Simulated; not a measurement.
# Simulated STM of Au(110)-(1x2)-Si, longbridge site

Wanted: filled- and empty-state images of Au(110)-(1x2)-Si, longbridge site.

Method: plane-wave DFT, r2SCAN, built-in PAW, in the first sound run; inputs show where later runs differ.

Most raw output is cut from this account.

### Step 1. The starting structure

The cell holds 11 atoms: 10 Au and 1 Si. Cell: a = 8.160 Å, b = 2.885 Å, c = 24.248 Å, α = 90.0°, β = 90.0°, γ = 90.0°. Vacuum lies along c.

### Step 2. Relaxing the slab

The structure is relaxed first, because levels and dipoles at a surface follow the positions of the outer atoms.

input.yaml

```yaml
crystal:
  lattice:
    - [8.16, 0.0, 0.0]
    - [0.0, 2.8849956672, 0.0]
    - [0.0, 0.0, 24.2476029208]
  atoms:
    - { symbol: Au, position: [0.0, 0.0, 0.3505501153] }
    - { symbol: Au, position: [0.5, 0.0, 0.3505501153] }
    - { symbol: Au, position: [0.25, 0.5, 0.4100404426] }
    - { symbol: Au, position: [0.75, 0.5, 0.4100404426] }
    - { symbol: Au, position: [0.0, 0.0, 0.4695307699] }
    - { symbol: Au, position: [0.5, 0.0, 0.4695307699] }
    - { symbol: Au, position: [0.25, 0.5, 0.5290210972] }
    - { symbol: Au, position: [0.75, 0.5, 0.5290210972] }
    - { symbol: Au, position: [0.0, 0.0, 0.5885114245] }
    - { symbol: Au, position: [0.5, 0.0, 0.5885114245] }
    - { symbol: Si, position: [0.25, 0.0, 0.6494498847] }
kpoints:
  mp_grid: { grid: [4, 10, 1] }
hamiltonian:
  xc: r2scan
scf:
  occupations: { method: fermi_dirac, width: 0.1 }
  convergence: { dr2_threshold: 1.0e-08 }
efield:
  axis: 3
  dipole_correction: true
  ramp_position: 0.97
  ramp_width: 0.06
relax:
  f_tol: 0.015
  max_steps: 90
  constraints: [{ sites: [0, 1, 2, 3] }]
output:
  write_potential: true
  write_density: true
  volumetric_format: npy
```

Run with:

```sh
dft run input.yaml --threads 8 --pin off --max-ram 12288MiB --backend cpu --events-out ev --progress --plain --runs-dir out
```

It took 7 min on 8 threads of Arm Neoverse N1, shared host; peak memory 4.7 GiB; 54 min of CPU time.

The steps of the relaxation:

```
step  energy less that of the first step (eV)  largest force component (eV/Å)
   1                                   0.0000                          0.6883
   2                                  -0.1687                          0.2315
   3                                  -0.1931                          0.0861
   4                                  -0.1974                          0.0408
   5                                  -0.1974                          0.0389
   6                                  -0.1981                          0.0018
```

Forces are held to the 4 operations that the run works with; a distortion that breaks them can't arise in this run.

The atoms that moved most (Å):

```
atom      dx     dy      dz  length
 Au8   0.000  0.000   0.313   0.313
 Au9   0.049  0.000   0.213   0.219
Au10  -0.049  0.000   0.213   0.219
 Au5  -0.074  0.000   0.087   0.114
 Au6   0.074  0.000   0.087   0.114
Si11   0.000  0.000   0.057   0.057
 Au7   0.000  0.000  -0.015   0.015
```

Numbers from this step:

| Property | Result |
| --- | --- |
| energy at zero smearing | -132270.7715 eV |
| work function, upper face | 4.917 eV |
| work function, lower face | 4.968 eV |
| dipole along the normal | 0.006750 e·Å |
| step between the vacuum levels | -0.05188 eV |

The relaxation took 6 steps and lowered the energy by 0.20 eV; the largest force on the free atoms ends at 0.0018 eV/Å.

The work function of the upper face is 4.92 eV.

### Step 3. Band densities for the images

This step: plane-wave DFT, r2SCAN, built-in PAW; Tersoff-Hamann images.

In the Tersoff-Hamann model the current follows the density of the states between the Fermi level and the bias, at the tip's place. That density is a faint tail, so the mesh is dense, empty bands are added and converged tightly, and narrow windows give the spectrum.

input.yaml

```yaml
crystal:
  lattice:
    - [8.16, 0.0, 0.0]
    - [0.0, 2.8849956672, 0.0]
    - [0.0, 0.0, 24.2476029208]
  atoms:
    - { symbol: Au, position: [0.0, 0.0, 0.3505501153] }
    - { symbol: Au, position: [0.5, 0.0, 0.3505501153] }
    - { symbol: Au, position: [0.25, 0.5, 0.4100404426] }
    - { symbol: Au, position: [0.75, 0.5, 0.4100404426] }
    - { symbol: Au, position: [-0.0090391677, 0.0, 0.4731065434] }
    - { symbol: Au, position: [0.5090391677, 0.0, 0.4731065434] }
    - { symbol: Au, position: [0.25, 0.5, 0.5284114542] }
    - { symbol: Au, position: [0.75, 0.5, 0.5419292198] }
    - { symbol: Au, position: [0.0059492748, 0.0, 0.597312806] }
    - { symbol: Au, position: [0.4940507252, 0.0, 0.597312806] }
    - { symbol: Si, position: [0.25, 0.0, 0.6517840207] }
kpoints:
  mp_grid: { grid: [8, 20, 1] }
hamiltonian:
  xc: r2scan
scf:
  occupations: { method: fermi_dirac, width: 0.05 }
  convergence: { dr2_threshold: 1.0e-09 }
  n_extra_bands: 23
efield:
  axis: 3
  dipole_correction: true
  ramp_position: 0.97
  ramp_width: 0.06
output:
  band_densities:
    - { e_range: [-0.3, 0] }
    - { e_range: [-1.0, 0] }
    - { e_range: [-2.0, 0] }
    - { e_range: [0, 0.3] }
    - { e_range: [0, 1.0] }
    - { e_range: [0, 2.0] }
    - { e_range: [-2.0, -1.8] }
    - { e_range: [-1.8, -1.6] }
    - { e_range: [-1.6, -1.4] }
    - { e_range: [-1.4, -1.2] }
    - { e_range: [-1.2, -1.0] }
    - { e_range: [-1.0, -0.8] }
    - { e_range: [-0.8, -0.6] }
    - { e_range: [-0.6, -0.4] }
    - { e_range: [-0.4, -0.2] }
    - { e_range: [-0.2, 0.0] }
    - { e_range: [0.0, 0.2] }
    - { e_range: [0.2, 0.4] }
    - { e_range: [0.4, 0.6] }
    - { e_range: [0.6, 0.8] }
    - { e_range: [0.8, 1.0] }
    - { e_range: [1.0, 1.2] }
    - { e_range: [1.2, 1.4] }
    - { e_range: [1.4, 1.6] }
    - { e_range: [1.6, 1.8] }
    - { e_range: [1.8, 2.0] }
  band_residual_tolerance: 0.0001
  dos: { projected: true, e_range: [-5, 4] }
  write_potential: true
  write_density: true
  volumetric_format: npy
```

Run time: 6.3 min. Hardware: 8 threads; peak memory 7.3 GiB.

This step gave:

```yaml
energy_at_zero_smearing: -132270.7651 eV
work_function_upper_face: 4.904 eV
work_function_lower_face: 4.995 eV
dipole_along_the_normal: 0.01194 e·Å
decay_constant_at_minus_0p3_v: 1.277 Å⁻¹
decay_constant_at_minus_1_v: 1.304 Å⁻¹
decay_constant_at_minus_2_v: 1.336 Å⁻¹
decay_constant_at_plus_0p3_v: 1.301 Å⁻¹
decay_constant_at_plus_1_v: 1.223 Å⁻¹
decay_constant_at_plus_2_v: 1.115 Å⁻¹
step_between_the_vacuum_levels: -0.09179 eV
```

Tip height over the top atom over a1 and a2. Constant current at the density 1.527e-06 e/Å^3, sample bias +0.3 V.

Ten even steps from '0' (2.83 Å) to '9' (4.38 Å):
```
678899999999887654321000012345
678899999999887654321000012345
678899999999887654321000012345
678899999999887654321000012345
678899999999887654321000012345
678899999999887654321000012345
677899999999877654321000012345
677889999998877654321000012345
677889999998877654321000012345
677889999998877654321000012345
677889999998877654321000012345
677889999998877654321000012345
677889999998877654321000012345
677889999998877654321000012345
677889999998877654321000012345
677889999998877654321000012345
677899999999877654321000012345
678899999999887654321000012345
678899999999887654321000012345
678899999999887654321000012345
678899999999887654321000012345
678899999999887654321000012345
678899999999887654321000012345
678899999999887654321000012345
```
Columns: a1 from 0 to 0.967; rows upwards: a2 from 0 to 0.958.

Tip height over the top atom over a1 and a2. Constant current at the density 2.516e-05 e/Å^3, sample bias +2 V.

Values in Å, 12 rows by 16 columns, each cell a mean:
```
3.91 4.14 4.30 4.39 4.41 4.36 4.24 4.05 3.77 3.47 3.19 3.02 2.98 3.08 3.31 3.61
3.90 4.13 4.29 4.38 4.40 4.35 4.23 4.04 3.76 3.45 3.18 3.01 2.97 3.07 3.30 3.60
3.89 4.12 4.28 4.37 4.39 4.34 4.22 4.02 3.74 3.43 3.16 3.00 2.96 3.06 3.28 3.58
3.87 4.10 4.27 4.36 4.37 4.32 4.20 4.00 3.72 3.41 3.15 2.99 2.95 3.04 3.26 3.56
3.85 4.09 4.25 4.34 4.36 4.31 4.19 3.99 3.71 3.39 3.13 2.97 2.94 3.03 3.24 3.54
3.84 4.08 4.25 4.34 4.36 4.31 4.18 3.98 3.70 3.38 3.12 2.97 2.93 3.02 3.23 3.53
3.85 4.09 4.25 4.34 4.36 4.31 4.18 3.99 3.70 3.39 3.12 2.97 2.94 3.03 3.23 3.53
3.86 4.10 4.26 4.35 4.37 4.32 4.19 4.00 3.71 3.40 3.14 2.98 2.94 3.04 3.25 3.55
3.88 4.11 4.27 4.36 4.38 4.33 4.21 4.01 3.73 3.42 3.16 2.99 2.96 3.05 3.27 3.57
3.89 4.13 4.29 4.37 4.39 4.34 4.22 4.03 3.75 3.44 3.17 3.01 2.97 3.07 3.29 3.59
3.91 4.14 4.30 4.38 4.40 4.35 4.23 4.04 3.77 3.46 3.19 3.02 2.98 3.08 3.30 3.60
3.91 4.14 4.30 4.39 4.41 4.36 4.24 4.05 3.77 3.47 3.19 3.02 2.98 3.09 3.31 3.61
```
Columns: a1 from 0 to 0.967; rows upwards: a2 from 0 to 0.958.

Tip height over the top atom over a1 and a2. Constant current at the density 1.614e-06 e/Å^3, sample bias -0.3 V.

Ten even steps from '_' (2.83 Å) to '@' (4.35 Å):
```
**##%%%%@@@@@@@@@@@@@@@@%%%%##**++==--::..________..::--==++
**##%%%%@@@@@@@@@@@@@@@@%%%%##**++==--::..________..::--==++
**##%%%%@@@@@@@@@@@@@@@@%%%%##**++==--::..________..::--==++
**##%%%%@@@@@@@@@@@@@@@@%%%%##**++==--::..________..::--==++
**##%%%%@@@@@@@@@@@@@@@@%%%%##**++==--::..________..::--==++
**##%%%%@@@@@@@@@@@@@@@@%%%%##**++==--::..________..::--==++
**##%%%%@@@@@@@@@@@@@@@@%%%%##**++==--::..________..::--==++
**##%%%%@@@@@@@@@@@@@@@@%%%%##**++==--::..________..::--==++
**##%%%%@@@@@@@@@@@@@@@@%%%%##**++==--::..________..::--==++
**##%%%%@@@@@@@@@@@@@@@@%%%%##**++==--::..________..::--==++
**##%%%%@@@@@@@@@@@@@@@@%%%%##**++==--::..________..::--==++
**##%%%%@@@@@@@@@@@@@@@@%%%%##**++==--::..________..::--==++
**##%%%%@@@@@@@@@@@@@@@@%%%%##**++==--::..________..::--==++
**##%%%%@@@@@@@@@@@@@@@@%%%%##**++==--::..________..::--==++
**##%%%%@@@@@@@@@@@@@@@@%%%%##**++==--::..________..::--==++
**##%%%%@@@@@@@@@@@@@@@@%%%%##**++==--::..________..::--==++
**##%%%%@@@@@@@@@@@@@@@@%%%%##**++==--::..________..::--==++
**##%%%%@@@@@@@@@@@@@@@@%%%%##**++==--::..________..::--==++
**##%%%%@@@@@@@@@@@@@@@@%%%%##**++==--::..________..::--==++
**##%%%%@@@@@@@@@@@@@@@@%%%%##**++==--::..________..::--==++
**##%%%%@@@@@@@@@@@@@@@@%%%%##**++==--::..________..::--==++
**##%%%%@@@@@@@@@@@@@@@@%%%%##**++==--::..________..::--==++
**##%%%%@@@@@@@@@@@@@@@@%%%%##**++==--::..________..::--==++
**##%%%%@@@@@@@@@@@@@@@@%%%%##**++==--::..________..::--==++
```
Columns: a1 from 0 to 0.967; rows upwards: a2 from 0 to 0.958.

Tip height over the top atom over a1 and a2. Constant current at the density 5.390e-06 e/Å^3, sample bias -1 V.

Ten even steps from '_' (2.77 Å) to '@' (4.36 Å):
```
**##%%%%@@@@@@@@@@@@@@@@%%%%##**++==--::..________..::--==++
**##%%%%@@@@@@@@@@@@@@@@%%%%##**++==--::..________..::--==++
**##%%%%@@@@@@@@@@@@@@@@%%%%##**++==--::..________..::--==++
**##%%%%@@@@@@@@@@@@@@@@%%%%##**++==--::..________..::--==++
**##%%%%@@@@@@@@@@@@@@@@%%%%##**++==--::..________..::--==++
**##%%%%@@@@@@@@@@@@@@@@%%%%##**++==--::..________..::--==++
**##%%%%@@@@@@@@@@@@@@@@%%%%##**++==--::..________..::--==++
**##%%%%@@@@@@@@@@@@@@@@%%%%##**++==--::..________..::--==++
**##%%%%@@@@@@@@@@@@@@@@%%%%##**++==--::..________..::--==++
**##%%%%@@@@@@@@@@@@@@@@%%%%##**++==--::..________..::--==++
**##%%%%@@@@@@@@@@@@@@@@%%%%##**++==--::..________..::--==++
**##%%%%@@@@@@@@@@@@@@@@%%%%##**++==--::..________..::--==++
**##%%%%@@@@@@@@@@@@@@@@%%%%##**++==--::..________..::--==++
**##%%%%@@@@@@@@@@@@@@@@%%%%##**++==--::..________..::--==++
**##%%%%@@@@@@@@@@@@@@@@%%%%##**++==--::..________..::--==++
**##%%%%@@@@@@@@@@@@@@@@%%%%##**++==--::..________..::--==++
**##%%%%@@@@@@@@@@@@@@@@%%%%##**++==--::..________..::--==++
**##%%%%@@@@@@@@@@@@@@@@%%%%##**++==--::..________..::--==++
**##%%%%@@@@@@@@@@@@@@@@%%%%##**++==--::..________..::--==++
**##%%%%@@@@@@@@@@@@@@@@%%%%##**++==--::..________..::--==++
**##%%%%@@@@@@@@@@@@@@@@%%%%##**++==--::..________..::--==++
**##%%%%@@@@@@@@@@@@@@@@%%%%##**++==--::..________..::--==++
**##%%%%@@@@@@@@@@@@@@@@%%%%##**++==--::..________..::--==++
**##%%%%@@@@@@@@@@@@@@@@%%%%##**++==--::..________..::--==++
```
Columns: a1 from 0 to 0.967; rows upwards: a2 from 0 to 0.958.

Density over a1 and a2. Constant height 4 Å over the top atom, sample bias +1 V.

Ten even steps from '_' (0.08 × 1e-5 e/Å³) to '@' (2.24 × 1e-5 e/Å³):
```
..::==++**%%@@@@@@@@%%**++==::....________________________..
..::==++**%%@@@@@@@@%%**++==::....________________________..
..::==++**%%@@@@@@@@%%**++==::....________________________..
..::--++**##@@@@@@@@##**++--::....________________________..
..::--++**##%%@@@@%%##**++--::....________________________..
..::--++**##%%@@@@%%##**++--::....________________________..
..::--==**##%%%%%%%%##**==--::....________________________..
..::--==**##%%%%%%%%##**==--::....________________________..
..::--==**##%%%%%%%%##**==--::....________________________..
..::--==++####%%%%####++==--::....________________________..
..::--==++####%%%%####++==--::....________________________..
..::--==++**##%%%%##**++==--::....________________________..
..::--==++####%%%%####++==--::....________________________..
..::--==++####%%%%####++==--::....________________________..
..::--==**##%%%%%%%%##**==--::....________________________..
..::--==**##%%%%%%%%##**==--::....________________________..
..::--==**##%%%%%%%%##**==--::....________________________..
..::--++**##%%@@@@%%##**++--::....________________________..
..::--++**##%%@@@@%%##**++--::....________________________..
..::--++**##@@@@@@@@##**++--::....________________________..
..::==++**%%@@@@@@@@%%**++==::....________________________..
..::==++**%%@@@@@@@@%%**++==::....________________________..
..::==++**%%@@@@@@@@%%**++==::....________________________..
..::==++**%%@@@@@@@@%%**++==::....________________________..
```
Columns: a1 from 0 to 0.967; rows upwards: a2 from 0 to 0.958.

Table of local density of states 4 A over the top atom by energy, zero at the Fermi level; values in e/(Å³ eV):

```
energy (eV)  mean over the cell  over Si (atom 11)  over Au (atom 9)
      -1.90              1.6e-6             4.4e-6            1.1e-6
      -1.70              1.4e-6             4.4e-6            1.0e-6
      -1.50              4.0e-6             1.2e-5            2.1e-6
      -1.30              4.3e-6             1.3e-5            2.7e-6
      -1.10              5.8e-6             1.7e-5            3.6e-6
      -0.90              6.9e-6             1.9e-5            4.5e-6
      -0.70              5.7e-6             1.5e-5            3.9e-6
      -0.50              4.3e-6             1.2e-5            2.8e-6
      -0.30              5.5e-6             1.5e-5            3.8e-6
      -0.10              4.6e-6             1.2e-5            3.2e-6
       0.10              5.0e-6             1.4e-5            3.9e-6
       0.30              5.8e-6             1.7e-5            4.3e-6
       0.50              7.7e-6             2.3e-5            5.3e-6
       0.70              9.2e-6             2.9e-5            5.8e-6
       0.90              1.1e-5             3.1e-5            5.8e-6
       1.10              1.7e-5             5.1e-5            1.2e-5
       1.30              1.6e-5             4.6e-5            1.1e-5
       1.50              2.3e-5             5.7e-5            1.7e-5
       1.70              1.1e-5             2.8e-5            9.0e-6
       1.90              2.0e-5             4.8e-5            1.7e-5
```

States from -0.3 to 0 eV. The planar mean of the window's density by height over the top atom:

```
height over the top atom (Å)  planar mean of the window's density (e/Å³)
                        1.50                                      7.8e-4
                        1.75                                      4.5e-4
                        2.00                                      2.5e-4
                        2.25                                      1.4e-4
                        2.50                                      7.3e-5
                        2.75                                      3.9e-5
                        3.00                                      2.1e-5
                        3.25                                      1.1e-5
                        3.50                                      5.8e-6
                        3.75                                      3.1e-6
                        4.00                                      1.6e-6
                        4.25                                      8.5e-7
                        4.50                                      4.5e-7
                        4.75                                      2.4e-7
                        5.00                                      1.3e-7
                        5.25                                      6.7e-8
                        5.50                                      3.6e-8
                        5.75                                      1.9e-8
                        6.00                                      1.0e-8
                        6.25                                      5.4e-9
                        6.50                                      2.9e-9
                        6.75                                      1.5e-9
```

Projected DOS per atom over height of the atomic layer and energy from the Fermi level. Layers: Au2 Au2 Au2 Au2 Au2 Si from below.

Values in states/eV, 22 rows by 6 columns, each cell a mean:
```
0.10 0.14 0.19 0.17 0.16 0.48
0.15 0.19 0.31 0.26 0.15 0.57
0.09 0.11 0.14 0.11 0.13 0.58
0.14 0.18 0.13 0.18 0.13 0.41
0.20 0.18 0.17 0.18 0.14 0.71
0.20 0.19 0.17 0.16 0.14 0.45
0.27 0.25 0.19 0.24 0.24 0.66
0.29 0.25 0.17 0.20 0.23 0.64
0.26 0.25 0.22 0.20 0.22 0.70
0.24 0.25 0.23 0.19 0.22 0.60
0.28 0.22 0.27 0.20 0.23 0.63
0.32 0.24 0.30 0.23 0.27 0.70
0.35 0.25 0.31 0.24 0.28 0.62
0.42 0.31 0.41 0.37 0.39 0.66
2.19 1.93 1.42 0.95 0.50 0.35
4.14 2.48 2.27 2.13 1.21 0.53
2.77 1.74 1.66 2.41 1.72 0.31
2.93 2.14 2.18 2.64 2.19 0.36
2.81 1.51 2.06 1.87 2.46 0.40
2.52 1.72 1.94 1.93 2.52 0.32
2.39 2.35 2.73 2.36 3.72 0.45
1.81 2.53 1.91 2.06 2.26 0.35
```
Columns: height of the atomic layer (Å) from 8.5 to 15.8 (not evenly spaced); rows upwards: energy from the Fermi level (eV) from -4.97 to 3.92.

(Part 1 of 2 ends here.)

[Logs are printed without paths, hosts, clocks, repeated set-up lines and the standing remarks that a program may print on its own settings, such as how far it seeks lower states.]

[Hosts, paths, dates, database ids (printed as entryN), source tags and the programs' standing remarks are cut or masked in the printed files.]
